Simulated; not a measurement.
# Au/1 ML Co on Au(111), fcc site, 2 substrate layers: parallel and opposed starts

Aim: find out whether Au/1 ML Co on Au(111), fcc site, 2 substrate layers carries moments, and which collinear order costs least.

Calculated with an electronic-structure code; LDA; plane-wave spin-polarised DFT, collinear, PAW, relaxation of atoms; PAW set soft_1.

Most raw output is cut from this account.

## (1) The starting structure

The cell holds 4 atoms: 3 Au and 1 Co. Cell: a = 2.878 Å, b = 2.878 Å, c = 20.578 Å, α = 90.0°, β = 90.0°, γ = 120.0°. pseudomorphic film on the measured substrate lattice, hard-sphere layer spacings, unrelaxed, 14 A of vacuum. Vacuum lies along c.

## (2) A first, coarse relaxation

The atoms that the input leaves free are moved downhill until their forces fall under the threshold; the cell stays fixed.

Contents of input.yaml:

```yaml
crystal:
  lattice:
    - [2.877925, 0.0, 0.0]
    - [-1.438962, 2.492356, 0.0]
    - [0.0, 0.0, 20.578149]
  atoms:
    - { symbol: Au, position: [0.0, 0.0, 0.340167] }
    - { symbol: Au, position: [0.666667, 0.333333, 0.454356] }
    - { symbol: Co, position: [0.333333, 0.666667, 0.557095], spin: 2.0 }
    - { symbol: Au, position: [0.0, 0.0, 0.659833] }
magnetization:
  spin_polarized: true
kpoints:
  mp_grid: { grid: [12, 12, 1] }
hamiltonian:
  xc: lda
  pseudopotentials: { kind: paw, paw: { folder: soft_1 }, xc_functional: pbe }
scf:
  occupations: { method: fermi_dirac, width: 0.05 }
  lower_state_search: "off"
relax:
  adjacent_minimum: "off"
  f_tol: 0.05
  max_steps: 40
```

Started as:

```console
dft run input.yaml --threads 4 --pin off --max-ram 8192MiB --backend cpu --events-out ev --progress --plain --runs-dir out
```

Wall time 24 s (4 threads of Arm Neoverse V2, shared host); peak memory 0.53 GiB; 93 s of CPU time.

The steps of the relaxation:

```
step  energy less that of the first step (eV)  largest force component (eV/Å)
   1                                   0.0000                          0.6617
   2                                  -0.0958                          0.1084
   3                                  -0.0989                          0.0707
   4                                  -0.0993                          0.0019
```

The run keeps the 6 symmetry operations that it works with, so distortions that break them were not tested.

The atoms that moved most (Å):

```
atom     dx     dy      dz  length
 Au4  0.000  0.000  -0.165   0.165
 Au1  0.000  0.000   0.108   0.108
 Au2  0.000  0.000   0.096   0.096
 Co3  0.000  0.000  -0.039   0.039
```

Final coordinates:

```xyz
4
Lattice="2.8779 0.0000 0.0000 -1.4390 2.4924 0.0000 0.0000 0.0000 20.5781" Properties=species:S:1:pos:R:3
Au    0.0000    0.0000    7.1077
Au    1.4390    0.8308    9.4456
Co    0.0000    1.6616   11.4252
Au    0.0000    0.0000   13.4134
```

The relaxation ends 25 meV an atom lower, with a largest force component of 0.0019 eV/Å.

## (3) Relaxation

The relaxation goes on from the geometry reached so far.

input.yaml, the sections that differ from step 2:

```yaml
crystal:
  lattice:
    - [2.87792491, -2.9e-07, 0.0]
    - [-1.4389622, 2.49235622, 0.0]
    - [0.0, 0.0, 20.578149]
  atoms:
    - { symbol: Au, position: [0.0, 0.0, 0.3454008] }
    - { symbol: Au, position: [0.66666667, 0.33333333, 0.45901251] }
    - { symbol: Co, position: [0.33333333, 0.66666667, 0.55521075], spin: 2.0 }
    - { symbol: Au, position: [0.0, 0.0, 0.65182693] }
kpoints:
  mp_grid: { grid: [18, 18, 1] }
relax:
  adjacent_minimum: "off"
  f_tol: 0.01
  max_steps: 60
# magnetization, hamiltonian, scf: as in step 2
```

The job ended after 47 s (4 threads; peak memory 0.66 GiB).

No atom moved by 0.005 Å in the relaxation.

## (4) Run 1 (ferro +)

The first start has every moment pointing the same way.

input.yaml, the sections that differ from step 3:

```yaml
crystal:
  lattice:
    - [2.87792491, -2.9e-07, 0.0]
    - [-1.4389622, 2.49235622, 0.0]
    - [0.0, 0.0, 20.578149]
  atoms:
    - { symbol: Au, position: [0.0, 0.0, 0.34548638] }
    - { symbol: Au, position: [0.66666667, 0.33333333, 0.45891491] }
    - { symbol: Co, position: [0.33333333, 0.66666667, 0.55521645], spin: 2.0 }
    - { symbol: Au, position: [0.0, 0.0, 0.65183324] }
checkpoint:
  write: ground.run
  compress: false
  write_wavefunctions: false
  write_every: 100000
# magnetization, kpoints, hamiltonian, scf: as in step 3
# relax: removed
```

It took 20 s on 4 threads; peak memory 0.62 GiB.

Site moment by atom:

```
atom  site moment (μB)
 Au1              0.00
 Au2              0.06
 Co3              1.83
 Au4              0.04
```

The run ends ferromagnetic, with moments up to 1.83 μB.

## (5) Run 2 (antiferro q=(0,1/2,0) +−)

Wavevectors q are in fractions of the reciprocal vectors of the first cell as typed.

Opposed moments come next; the k mesh has the same density, so that energies compare.

The cell is doubled to 8 atoms to hold this order.

input.yaml, the sections that differ from step 4:

```yaml
crystal:
  lattice:
    - [2.87792491, -2.9e-07, 0.0]
    - [-2.8779244, 4.98471244, 0.0]
    - [0.0, 0.0, 20.578149]
  atoms:
    - { symbol: Au, position: [0.0, 0.0, 0.34548638] }
    - { symbol: Au, position: [0.0, 0.5, 0.34548638] }
    - { symbol: Au, position: [0.66666667, 0.166666665, 0.45891491] }
    - { symbol: Au, position: [0.66666667, 0.666666665, 0.45891491] }
    - { symbol: Co, position: [0.33333333, 0.333333335, 0.55521645], spin: 2.0 }
    - { symbol: Co, position: [0.33333333, 0.833333335, 0.55521645], spin: -2.0 }
    - { symbol: Au, position: [0.0, 0.0, 0.65183324] }
    - { symbol: Au, position: [0.0, 0.5, 0.65183324] }
kpoints:
  mp_grid: { grid: [18, 9, 1] }
# magnetization, hamiltonian, scf, checkpoint: as in step 4
```

It took 87 s on 4 threads; peak memory 1.7 GiB; 5.5 min of CPU time.

Site moment by atom:

```
atom  site moment (μB)
 Au1              0.01
 Au2             -0.01
 Au3              0.03
 Au4             -0.03
 Co5              1.64
 Co6             -1.64
 Au7             -0.02
 Au8              0.02
```

The run ends antiferromagnetic, with moments up to 1.64 μB, 42.4 meV an atom above the first run in free energy.

## (6) Energies of the orders

Lowest of the starts tried; no proof of the ground state. Ranking, by row:

| typed order | final state | order kept | energy over the lowest (meV an atom) | energy (meV a magnetic atom) | largest moment (μB) | net moment (μB a cell) | atoms |
| --- | --- | --- | --- | --- | --- | --- | --- |
| ferro + | ferromagnetic | yes | 0 | 0 | 1.832 | 1.907 | 4 |
| antiferro q=(0,1/2,0) +- | antiferromagnetic | yes | 42.35 | 169.4 | 1.643 | 0 | 8 |

## (7) Results

```
lowest state found                : ferromagnetic (typed ferro +)
largest site moment in that state : 1.83 μB
net moment a cell in that state   : 1.91 μB
next state                        : antiferromagnetic, 169 meV a magnetic atom higher
```

What this shows: Of the runs that finished, the ferromagnetic state from the start «ferro +» lies lowest, with moments up to 1.83 μB, 169 meV a magnetic atom below the next, an antiferromagnetic state. The moment on Co3 and its copies runs from 1.64 to 1.83 μB over the orders, a modest change.

Caveats: Only free energies at a smearing of 0.05 eV are compared; with states at the Fermi level the differences shift at zero width. Only 2 distinct end states were reached, which is no proof of the ground state: further patterns and wavevectors are not in the ranking. The program's own search for lower states was off in the run that this rests on.

[Logs and program files are shortened in this print: banners, set-up blocks, solver, clock and traceback lines can be left out without a mark of their own.]

[Logs are printed without paths, hosts, clocks, repeated set-up lines and the standing remarks that a program may print on its own settings, such as how far it seeks lower states.]

[Hosts, paths, dates, database ids (printed as entryN), source tags and the programs' standing remarks are cut or masked in the printed files.]

[Where a cell is said to come from a database of computed structures, the database is the Materials Project.]
